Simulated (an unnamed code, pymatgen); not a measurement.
# K2HN: diffraction from a script

Aim: the powder lines of K2HN, from the structure by a short script. A made-up structure: cell and coordinates come from a PBEsol relaxation of a made-up starting structure.

Library: pymatgen 2026.9.24; kinematic powder X-ray diffraction, neutral independent atoms without anomalous dispersion, Lorentz-polarisation factor of an unpolarised beam without monochromator. For the neutron runs: kinematic powder neutron diffraction, constant wavelength, bound coherent scattering lengths of natural elements, Lorentz factor 1/(sin² θ cos θ), nuclear scattering alone.

## Run 1: Cu Kα1 X-rays, λ = 1.54056 Å

Contents of run.py:

```python
from pymatgen.analysis.diffraction.xrd import XRDCalculator
from pymatgen.core import Lattice, Structure

s = Structure.from_spacegroup(
    "Imm2", Lattice.orthorhombic(4.74746, 6.93393, 4.8935),
    ["K", "N", "H"],
    [[0.5, 0.24171, 0.03169],
     [0.5, 0.5, 0.46184],
     [0.5, 0.5, 0.67528]], tol=1e-3)
print(s.composition.formula, "|", len(s), "sites | density %.3f g/cm^3" % s.density)
calc = XRDCalculator(wavelength="CuKa1")
pat = calc.get_pattern(s, two_theta_range=(0, 50))
print("two_theta,d_spacing,intensity,reflections")
for tt, d, i, hkls in zip(pat.x, pat.d_hkls, pat.y, pat.hkls):
    if i < 1:
        continue
    print(f"{tt:.3f},{d:.4f},{i:.2f}," + " ".join("(" + " ".join(map(str, h["hkl"])) + ")x%d" % h["multiplicity"] for h in hkls))
```

```console
$ python run.py
```

```text
K4 H2 N2 | 8 sites | density 1.922 g/cm^3
two_theta,d_spacing,intensity,reflections
22.216,3.9981,8.77,(0 1 1)x4
22.681,3.9173,3.36,(1 1 0)x4
25.674,3.4670,33.82,(0 2 0)x2
26.130,3.4074,69.99,(1 0 1)x4
36.700,2.4468,23.43,(0 0 2)x2
36.959,2.4302,100.00,(1 2 1)x8
37.871,2.3737,24.18,(2 0 0)x2
43.513,2.0781,2.41,(1 3 0)x4
44.344,2.0411,1.86,(2 1 1)x8
45.327,1.9991,15.91,(0 2 2)x4
46.317,1.9586,12.34,(2 2 0)x4
```

Time and hardware: 1.1 s on 4 threads of Arm Neoverse V2, on a shared host, peak memory 0.16 GiB.

11 lines are printed; the strongest is 121 at 36.96° (d = 2.430 Å).

## Run 2: neutrons of λ = 2.0775 Å

Contents of sample.cif:

```cif
data_sample
_cell_length_a 4.74746
_cell_length_b 6.93393
_cell_length_c 4.89350
_cell_angle_alpha 90.0000
_cell_angle_beta 90.0000
_cell_angle_gamma 90.0000
_space_group_name_H-M_alt 'Imm2'
_space_group_IT_number 44
loop_
_space_group_symop_operation_xyz
  'x,y,z'
  '-x,-y,z'
  '-x,y,z'
  'x,-y,z'
  'x+1/2,y+1/2,z+1/2'
  '-x+1/2,-y+1/2,z+1/2'
  '-x+1/2,y+1/2,z+1/2'
  'x+1/2,-y+1/2,z+1/2'
loop_
_atom_site_label
_atom_site_type_symbol
_atom_site_fract_x
_atom_site_fract_y
_atom_site_fract_z
_atom_site_occupancy
  K1 K 0.500000 0.24171 0.03169 1
  N1 N 0.500000 0.500000 0.46184 1
  H1 H 0.500000 0.500000 0.67528 1
```

File run.py:

```python
from pymatgen.analysis.diffraction.neutron import NDCalculator
from pymatgen.core import Structure

s = Structure.from_file("sample.cif")
print(s.composition.formula, "|", len(s), "sites | density %.3f g/cm^3" % s.density)
calc = NDCalculator(wavelength=2.0775, debye_waller_factors={"K": 1.39, "N": 1.38, "H": 1.72})
pat = calc.get_pattern(s, two_theta_range=(10, 80))
print("2theta      d       I   hkl x multiplicity")
for tt, d, i, hkls in zip(pat.x, pat.d_hkls, pat.y, pat.hkls):
    if i >= 0.1:
        print("%7.3f %7.4f %7.2f  " % (tt, d, i) + " ".join("(" + " ".join(map(str, h["hkl"])) + ")x%d" % h["multiplicity"] for h in hkls))
```

```console
$ python run.py
```

```text
K4 H2 N2 | 8 sites | density 1.922 g/cm^3
2theta      d       I   hkl x multiplicity
 30.118  3.9981   53.86  (0 1 1)x4
 30.754  3.9173   15.81  (1 1 0)x4
 34.869  3.4670    0.61  (0 2 0)x2
 35.498  3.4074   21.07  (1 0 1)x4
 50.243  2.4468   35.09  (0 0 2)x2
 50.610  2.4302  100.00  (1 2 1)x8
 51.902  2.3737   17.63  (2 0 0)x2
 59.607  2.0899   11.71  (0 3 1)x4
 59.981  2.0781    7.46  (1 3 0)x4
 60.073  2.0752   50.14  (1 1 2)x8
 61.184  2.0411   27.82  (2 1 1)x8
 62.614  1.9991   17.15  (0 2 2)x4
 64.057  1.9586    0.36  (2 2 0)x4
 73.629  1.7335    9.32  (0 4 0)x2
 75.135  1.7037   34.22  (2 0 2)x4
```

It took 1.1 s on 4 threads of Arm Neoverse V2 (shared host), peak memory 0.16 GiB.

15 lines are printed; the strongest is 121 at 50.61° (d = 2.430 Å).

**Reading.** The cell of run 1 is orthorhombic, Imm2. All indices obey h+k+l=2n, so the lattice is body-centred (I). The space group sets no further condition on zones or rows. Absences alone leave I222, I2_12_12_1, I2mm, Im2m, Imm2 and Immm; intensities must choose among them.

[Logs are printed without paths, hosts, clocks, repeated set-up lines and the standing remarks that a program may print on its own settings, such as how far it seeks lower states.]

[A formula made up here can match a known compound.]
